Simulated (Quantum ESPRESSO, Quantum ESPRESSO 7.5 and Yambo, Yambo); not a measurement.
**Quasiparticle gap of ZrSeS (1T monolayer (Janus)) in Yambo**

Aim: the G0W0 gap of ZrSeS (1T monolayer (Janus)) on PBE, step by step.

Calculated with Quantum ESPRESSO 7.5 and Yambo 5.3.0; PBE and many-body steps on it, plane waves.

### Step 1. Set-up

The cell holds 3 atoms: 1 Zr, 1 S and 1 Se. Its edges and angles: a = 3.748 Å, b = 3.748 Å, c = 16.000 Å, α = 90.0°, β = 90.0°, γ = 120.0°. Vacuum lies along c.

The structure was relaxed with PBE. The runs that relaxed it are not among those shown.

### Step 2. Ground state

This step: Quantum ESPRESSO 7.5; DFT, PBE, plane waves, norm-conserving pseudopotentials.

The ground-state density comes first.

The input, pw.in:

```
&control
  calculation = 'scf'
  prefix = 'x'
  outdir = 'o'
  pseudo_dir = 'pseudo'
/
&system
  ibrav = 0
  nat = 3
  ntyp = 3
  ecutwfc = 78.0
  nbnd = 22
  force_symmorphic = .true.
/
&electrons
  conv_thr = 1e-10
  electron_maxstep = 80
  mixing_beta = 0.5
/
ATOMIC_SPECIES
  Zr 91.224 Zr.upf
  S 32.06 S.upf
  Se 78.971 Se.upf
CELL_PARAMETERS angstrom
  3.7479511334 0.0000000002 0.0000000000
  -1.8739755668 3.2458208936 0.0000000000
  0.0000000000 0.0000000000 16.0000000000
ATOMIC_POSITIONS crystal
  Zr 0.0000000000 0.0000000000 0.5051880381
  S 0.3333333333 0.6666666667 0.5917511271
  Se 0.6666666667 0.3333333333 0.4030608348
K_POINTS automatic
  9 9 1 0 0 0
```

Run with:

```sh
OMP_NUM_THREADS=1 mpirun -n 4 pw.x -nk 4 -in pw.in > pw.out
```

The log of the run:

```text
Program PWSCF v.7.5 starts

     This program is part of the open-source Quantum ESPRESSO suite
     for quantum simulation of materials; please cite
         "P. Giannozzi et al., J. Phys.:Condens. Matter 21 395502 (2009);
         "P. Giannozzi et al., J. Phys.:Condens. Matter 29 465901 (2017);
         "P. Giannozzi et al., J. Chem. Phys. 152 154105 (2020);
     in publications or presentations arising from this work. More details at
     Message from routine setup:
     using ibrav=0 with symmetry is DISCOURAGED, use correct ibrav instead

     G-vector sticks info

     bravais-lattice index     =            0
     lattice parameter (alat)  =       7.0826  a.u.
     unit-cell volume          =    1313.5151 (a.u.)^3
     number of atoms/cell      =            3
     number of atomic types    =            3
     number of electrons       =        34.00
     number of Kohn-Sham states=           22
     kinetic-energy cutoff     =      78.0000  Ry
     charge density cutoff     =     312.0000  Ry
     scf convergence threshold =      1.0E-10
     mixing beta               =       0.5000
     number of iterations used =            8  plain     mixing
     Exchange-correlation= PBE
                           (   1   4   3   4   0   0   0)

     celldm(1)=   7.082601  celldm(2)=   0.000000  celldm(3)=   0.000000
     celldm(4)=   0.000000  celldm(5)=   0.000000  celldm(6)=   0.000000

     crystal axes: (cart. coord. in units of alat)
               a(1) = (   1.000000   0.000000   0.000000 )
               a(2) = (  -0.500000   0.866025   0.000000 )
               a(3) = (   0.000000   0.000000   4.268999 )

     reciprocal axes: (cart. coord. in units 2 pi/alat)
               b(1) = (  1.000000  0.577350 -0.000000 )
               b(2) = ( -0.000000  1.154701  0.000000 )
               b(3) = (  0.000000 -0.000000  0.234247 )
     Pseudo is Norm-conserving + core correction, Zval = 12.0
     Generated using ONCVPSP code by D. R. Hamann
     Using radial grid of 1622 points,  6 beta functions with:
     Pseudo is Norm-conserving + core correction, Zval =  6.0
     Generated using ONCVPSP code by D. R. Hamann
     Using radial grid of 1146 points,  6 beta functions with:
     Pseudo is Norm-conserving + core correction, Zval = 16.0
     Generated using ONCVPSP code by D. R. Hamann
     Using radial grid of 1214 points,  6 beta functions with:
     Zr               12.00    91.22400     Zr( 1.00)
     S                 6.00    32.06000     S ( 1.00)
     Se               16.00    78.97100     Se( 1.00)

      6 Sym. Ops. (no inversion) found

   Cartesian axes

     site n.     atom                  positions (alat units)
         1        Zr     tau(   1) = (   0.0000000   0.0000000   2.1566473  )
         2        S      tau(   2) = (  -0.0000000   0.5773503   2.5261850  )
         3        Se     tau(   3) = (   0.5000000   0.2886751   1.7206663  )

     number of k points=    12
                       cart. coord. in units 2pi/alat
        k(    1) = (   0.0000000   0.0000000   0.0000000), wk =   0.0246914
        k(    2) = (  -0.0000000   0.1283001   0.0000000), wk =   0.1481481
        k(    3) = (  -0.0000000   0.2566001   0.0000000), wk =   0.1481481
        k(    4) = (  -0.0000000   0.3849002   0.0000000), wk =   0.1481481
        k(    5) = (  -0.0000000   0.5132002   0.0000000), wk =   0.1481481
        k(    6) = (   0.1111111   0.1924501   0.0000000), wk =   0.1481481
        k(    7) = (   0.1111111   0.3207501   0.0000000), wk =   0.2962963
        k(    8) = (   0.1111111   0.4490502   0.0000000), wk =   0.2962963
        k(    9) = (   0.1111111   0.5773503   0.0000000), wk =   0.1481481
        k(   10) = (   0.2222222   0.3849002   0.0000000), wk =   0.1481481
        k(   11) = (   0.2222222   0.5132002   0.0000000), wk =   0.2962963
        k(   12) = (   0.3333333   0.5773503   0.0000000), wk =   0.0493827

     Dense  grid:   122137 G-vectors     FFT dimensions: (  40,  40, 180)

     Initial potential from superposition of free atoms

     starting charge      33.9975, renormalised to      34.0000
     Starting wfcs are   23 randomized atomic wfcs

     per-process dynamical memory:    87.7 Mb

     Self-consistent Calculation

     iteration #  1     ecut=    78.00 Ry     beta= 0.50

     Threshold (ethr) on eigenvalues was too large:
     Diagonalizing with lowered threshold

     total energy              =    -366.06464878 Ry
     estimated scf accuracy    <       0.17016893 Ry

     iteration #  2     ecut=    78.00 Ry     beta= 0.50

     total energy              =    -366.08382888 Ry
     estimated scf accuracy    <       0.08691517 Ry

     iteration #  3     ecut=    78.00 Ry     beta= 0.50

     total energy              =    -366.10524653 Ry
     estimated scf accuracy    <       0.02371322 Ry

     iteration #  4     ecut=    78.00 Ry     beta= 0.50

     total energy              =    -366.10758083 Ry
     estimated scf accuracy    <       0.00255916 Ry

     iteration #  5     ecut=    78.00 Ry     beta= 0.50

     total energy              =    -366.10804041 Ry
     estimated scf accuracy    <       0.00332417 Ry

     iteration #  6     ecut=    78.00 Ry     beta= 0.50

     total energy              =    -366.10838323 Ry
     estimated scf accuracy    <       0.00008827 Ry

     iteration #  7     ecut=    78.00 Ry     beta= 0.50

     total energy              =    -366.10840112 Ry
     estimated scf accuracy    <       0.00000293 Ry

     iteration #  8     ecut=    78.00 Ry     beta= 0.50

     total energy              =    -366.10840205 Ry
     estimated scf accuracy    <       0.00000077 Ry

     iteration #  9     ecut=    78.00 Ry     beta= 0.50

     total energy              =    -366.10840211 Ry
     estimated scf accuracy    <       0.00000010 Ry

     iteration # 10     ecut=    78.00 Ry     beta= 0.50

     total energy              =    -366.10840214 Ry
     estimated scf accuracy    <       0.00000002 Ry

     iteration # 11     ecut=    78.00 Ry     beta= 0.50

     total energy              =    -366.10840214 Ry
     estimated scf accuracy    <          4.9E-10 Ry

     iteration # 12     ecut=    78.00 Ry     beta= 0.50

     total energy              =    -366.10840214 Ry
     estimated scf accuracy    <          2.1E-10 Ry

     iteration # 13     ecut=    78.00 Ry     beta= 0.50

     End of self-consistent calculation

          k = 0.0000 0.0000 0.0000 ( 15169 PWs)   bands (ev):

   -49.9517 -47.2252 -47.2252 -47.2106 -47.2106 -47.2010 -27.9931 -27.8740
   -27.8740 -13.4005 -12.3990  -4.5966  -3.4636  -3.4636  -1.7113  -0.6279
    -0.6279   0.6364   0.6364   1.4524   4.1066   4.1066

          k =-0.0000 0.1283 0.0000 ( 15195 PWs)   bands (ev):

   -49.9502 -47.2251 -47.2251 -47.2106 -47.2106 -47.2010 -27.9877 -27.8987
   -27.8793 -13.2887 -12.4047  -4.4513  -3.7049  -3.4036  -1.5875  -1.3395
    -0.9842   0.7137   1.0540   1.6711   3.5272   4.0247

          k =-0.0000 0.2566 0.0000 ( 15275 PWs)   bands (ev):

   -49.9463 -47.2249 -47.2249 -47.2107 -47.2106 -47.2009 -27.9752 -27.9593
   -27.8927 -12.9987 -12.4123  -4.1884  -3.9449  -3.2871  -2.7505  -1.4388
    -1.2944   0.5229   1.6419   2.0025   3.2972   3.9828

          k =-0.0000 0.3849 0.0000 ( 15259 PWs)   bands (ev):

     [... further k-points ...]

     highest occupied, lowest unoccupied level (ev):    -0.6279    0.1489

!    total energy              =    -366.10840214 Ry
     estimated scf accuracy    <          9.5E-12 Ry

     The total energy is the sum of the following terms:
     one-electron contribution =   -1059.91961547 Ry
     hartree contribution      =     527.90440221 Ry
     xc contribution           =     -74.78700166 Ry
     ewald contribution        =     240.69381278 Ry

     convergence has been achieved in  13 iterations

     XML data file, charge density, pseudopotentials, collected wavefunctions

=------------------------------------------------------------------------------=
   JOB DONE.
=------------------------------------------------------------------------------=
```

Elapsed: 18 s, on 4 MPI ranks of Arm Neoverse V2, shared host; peak memory 0.61 GiB; 74 s of CPU time.

This step gave:

```yaml
total_energy: -4981.1586 eV
gap: 0.7768 eV
k_of_the_valence_top: 0, 0, 0
k_of_the_conduction_bottom: 0, 0.4444, 0
least_direct_gap: 1.264 eV
```

The gap is indirect, with the least direct gap 0.49 eV higher.

### Step 3. Bands along the symmetry lines

Levels along a band path, at the cheap level, show where the edges lie and whether the meshes to come will hold them.

The input, pw.in:

```
&control
  calculation = 'bands'
  prefix = 'x'
  outdir = 'o'
  pseudo_dir = 'pseudo'
/
&system
  ibrav = 0
  nat = 3
  ntyp = 3
  ecutwfc = 78.0
  nbnd = 23
  force_symmorphic = .true.
/
&electrons
  conv_thr = 1e-9
  electron_maxstep = 80
  diago_full_acc = .true.
  diago_thr_init = 5e-6
/
ATOMIC_SPECIES
  Zr 91.224 Zr.upf
  S 32.06 S.upf
  Se 78.971 Se.upf
CELL_PARAMETERS angstrom
  3.7479511334 0.0000000002 0.0000000000
  -1.8739755668 3.2458208936 0.0000000000
  0.0000000000 0.0000000000 16.0000000000
ATOMIC_POSITIONS crystal
  Zr 0.0000000000 0.0000000000 0.5051880381
  S 0.3333333333 0.6666666667 0.5917511271
  Se 0.6666666667 0.3333333333 0.4030608348
K_POINTS crystal
  25
  0.00000000 0.00000000 0.00000000 1
  0.06250000 0.00000000 0.00000000 1
  0.12500000 0.00000000 0.00000000 1
  0.18750000 0.00000000 0.00000000 1
  0.25000000 0.00000000 0.00000000 1
  0.31250000 0.00000000 0.00000000 1
  0.37500000 0.00000000 0.00000000 1
  0.43750000 0.00000000 0.00000000 1
  0.50000000 0.00000000 0.00000000 1
  0.47916667 0.04166667 0.00000000 1
  0.45833333 0.08333333 0.00000000 1
  0.43750000 0.12500000 0.00000000 1
  0.41666666 0.16666666 0.00000000 1
  0.39583333 0.20833333 0.00000000 1
  0.37500000 0.25000000 0.00000000 1
  0.35416666 0.29166666 0.00000000 1
  0.33333333 0.33333333 0.00000000 1
  0.29166666 0.29166666 0.00000000 1
  0.25000000 0.25000000 0.00000000 1
  0.20833333 0.20833333 0.00000000 1
  0.16666666 0.16666666 0.00000000 1
  0.12500000 0.12500000 0.00000000 1
  0.08333333 0.08333333 0.00000000 1
  0.04166667 0.04166667 0.00000000 1
  0.00000000 0.00000000 0.00000000 1
```

The log of the run:

```text
[banner, memory and clock lines left out]
Program PWSCF v.7.5 starts

     Atomic positions and unit cell read from directory:
     o/x.save/

     Message from routine setup:
     using ibrav=0 with symmetry is DISCOURAGED, use correct ibrav instead

     G-vector sticks info

     bravais-lattice index     =            0
     lattice parameter (alat)  =       7.0826  a.u.
     unit-cell volume          =    1313.5151 (a.u.)^3
     number of atoms/cell      =            3
     number of atomic types    =            3
     number of electrons       =        34.00
     number of Kohn-Sham states=           23
     kinetic-energy cutoff     =      78.0000  Ry
     charge density cutoff     =     312.0000  Ry
     Exchange-correlation= PBE
                           (   1   4   3   4   0   0   0)

     celldm(1)=   7.082601  celldm(2)=   0.000000  celldm(3)=   0.000000
     celldm(4)=   0.000000  celldm(5)=   0.000000  celldm(6)=   0.000000

     crystal axes: (cart. coord. in units of alat)
               a(1) = (   1.000000   0.000000   0.000000 )
               a(2) = (  -0.500000   0.866025   0.000000 )
               a(3) = (   0.000000   0.000000   4.268999 )

     reciprocal axes: (cart. coord. in units 2 pi/alat)
               b(1) = (  1.000000  0.577350 -0.000000 )
               b(2) = ( -0.000000  1.154701  0.000000 )
               b(3) = (  0.000000 -0.000000  0.234247 )
     Pseudo is Norm-conserving + core correction, Zval = 12.0
     Generated using ONCVPSP code by D. R. Hamann
     Using radial grid of 1622 points,  6 beta functions with:
     Pseudo is Norm-conserving + core correction, Zval =  6.0
     Generated using ONCVPSP code by D. R. Hamann
     Using radial grid of 1146 points,  6 beta functions with:
     Pseudo is Norm-conserving + core correction, Zval = 16.0
     Generated using ONCVPSP code by D. R. Hamann
     Using radial grid of 1214 points,  6 beta functions with:
     Zr               12.00    91.22400     Zr( 1.00)
     S                 6.00    32.06000     S ( 1.00)
     Se               16.00    78.97100     Se( 1.00)

      6 Sym. Ops. (no inversion) found

   Cartesian axes

     site n.     atom                  positions (alat units)
         1        Zr     tau(   1) = (   0.0000000   0.0000000   2.1566473  )
         2        S      tau(   2) = (  -0.0000000   0.5773503   2.5261850  )
         3        Se     tau(   3) = (   0.5000000   0.2886751   1.7206663  )

     number of k points=    25
                       cart. coord. in units 2pi/alat
        k(    1) = (   0.0000000   0.0000000   0.0000000), wk =   0.0800000
        k(    2) = (   0.0625000   0.0360844   0.0000000), wk =   0.0800000
        k(    3) = (   0.1250000   0.0721688   0.0000000), wk =   0.0800000
[...]
[... 13 further rows ...]
        k(   24) = (   0.0416667   0.0721688   0.0000000), wk =   0.0800000
        k(   25) = (   0.0000000   0.0000000   0.0000000), wk =   0.0800000

     Dense  grid:   122137 G-vectors     FFT dimensions: (  40,  40, 180)

     The potential is recalculated from file :
     o/x.save/charge-density

     Starting wfcs are   23 randomized atomic wfcs

     Band Structure Calculation

     End of band structure calculation

          k = 0.0000 0.0000 0.0000 ( 15169 PWs)   bands (ev):

   -49.9517 -47.2251 -47.2251 -47.2106 -47.2106 -47.2010 -27.9931 -27.8740
   -27.8740 -13.4005 -12.3990  -4.5966  -3.4636  -3.4636  -1.7113  -0.6278
    -0.6278   0.6364   0.6364   1.4524   4.1066   4.1066   4.1863

          k = 0.0625 0.0361 0.0000 ( 15203 PWs)   bands (ev):

   -49.9512 -47.2251 -47.2251 -47.2106 -47.2106 -47.2010 -27.9914 -27.8821
[...]
-0.7685   0.7004   0.7976   1.5293   3.8371   4.0753   4.3214

          k = 0.1250 0.0722 0.0000 ( 15215 PWs)   bands (ev):

[...]
-1.0490   0.7034   1.1334   1.7165   3.4519   4.0104   4.6574

[...]
k = 0.0417 0.0722 0.0000 ( 15194 PWs)   bands (ev):

[...]
-0.8213   0.7580   0.7968   1.5552   3.7831   4.0478   4.3705

          k = 0.0000 0.0000 0.0000 ( 15169 PWs)   bands (ev):

   -49.9517 -47.2251 -47.2251 -47.2106 -47.2106 -47.2010 -27.9931 -27.8740
   -27.8740 -13.4005 -12.3990  -4.5966  -3.4636  -3.4636  -1.7113  -0.6278
    -0.6278   0.6364   0.6364   1.4524   4.1066   4.1066   4.1863

     XML data file, pseudopotentials, collected wavefunctions
```

Wall time 12 s (4 MPI ranks); peak memory 0.48 GiB.

Numbers from this step:

```yaml
gap: 0.7574 eV
k_of_the_valence_top: 0, 0, 0
k_of_the_conduction_bottom: 0.5, 0, 0
least_direct_gap: 1.264 eV
```

The gap is 0.757 eV, −0.019 eV from the run before at this level.

The electronic bands at the labelled points (eV, zero at the top of the highest filled band):

```
  point  band 14  band 15  band 16  band 17  band 18  band 19  band 20  band 21
      Γ    -2.84    -1.08     0.00     0.00     1.26     1.26     2.08     4.73
halfway    -2.64    -2.37    -0.89    -0.72     1.08     2.38     2.70     4.02
      M    -2.66    -2.49    -1.41    -1.01     0.76     2.81     3.09     5.00
halfway    -2.61    -2.31    -1.90    -1.47     1.44     2.72     2.89     4.46
      K    -3.27    -2.14    -1.93    -1.87     1.96     2.49     2.77     4.56
halfway    -2.85    -2.26    -1.51    -0.75     1.59     2.01     2.97     4.04
      Γ    -2.84    -1.08     0.00     0.00     1.26     1.26     2.08     4.73
```

(Part 1 of 3 ends here.)

[Paths, hosts, dates, memory and timing lines, banners, echoed tables and standing remarks are left out of the program output.]

[Logs are printed without paths, hosts, clocks, repeated set-up lines and the standing remarks that a program may print on its own settings, such as how far it seeks lower states.]

[Runs of the session that timed out or met a known fault of the program may be left out.]

[Hosts, paths, dates, database ids (printed as entryN), source tags and the programs' standing remarks are cut or masked in the printed files.]
